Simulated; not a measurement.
# Calculated records

### Simulated STM of Cu(331)

The cell holds 11 atoms: 11 Cu. Cell: a = 2.553 Å, b = 5.708 Å, c = 25.282 Å, α = 90.0°, β = 90.0°, γ = 102.9°. Vacuum lies along c.

| Quantity | Value |
| --- | --- |
| method | plane-wave DFT, PBE, built-in PAW; Tersoff-Hamann images (and 3 further levels or steps) |
| program | unnamed code |
| settings of one run | cutoff 420 eV, 24×12×1 k-mesh, Fermi-Dirac occupations, smearing width 0.05 eV, surface Cu(331), biases (-0.1, -0.5, -1, 0.1, 0.5, 1) V, heights (3.5) Å, PAW set soft 2 |
| cost | 6 runs, 23 min in all on 4 threads of Intel Xeon Platinum 8375C at 2.90GHz (Ice Lake), shared host (the runs of this entry) |
| notes | The program’s warnings: published levels not confirmed and xc potential rough in thin density. Windows of 0.1 eV or less hold few states of the mesh, so their images are sensitive to sampling. The in-plane cell was held at the value typed in, not relaxed. |
| work function | 4.40 eV |
| filled states, sample bias -0.1 V, setpoint the mean density at 3.5 Å | corrugation 0.46 Å, highest over Cu |
| filled states, sample bias -0.5 V, setpoint the mean density at 3.5 Å | corrugation 0.47 Å, highest over Cu |
| filled states, sample bias -1 V, setpoint the mean density at 3.5 Å | corrugation 0.41 Å, highest over Cu |
| empty states, sample bias +0.1 V, setpoint the mean density at 3.5 Å | corrugation 0.58 Å, highest over Cu |
| empty states, sample bias +0.5 V, setpoint the mean density at 3.5 Å | corrugation 0.57 Å, highest over Cu |
| empty states, sample bias +1 V, setpoint the mean density at 3.5 Å | corrugation 0.54 Å, highest over Cu |

The bright spots lie over Cu in the filled states and over Cu in the empty states, with corrugations from 0.41 to 0.58 Å. Between 3 and 5 Å the density falls as exp(−2κz) with κ from 1.07 to 1.20 Å⁻¹, so the current drops by a factor of 8.4 to 11 per ångström.

[Hosts, paths, dates, database ids (printed as entryN), source tags and the programs' standing remarks are cut or masked in the printed files.]
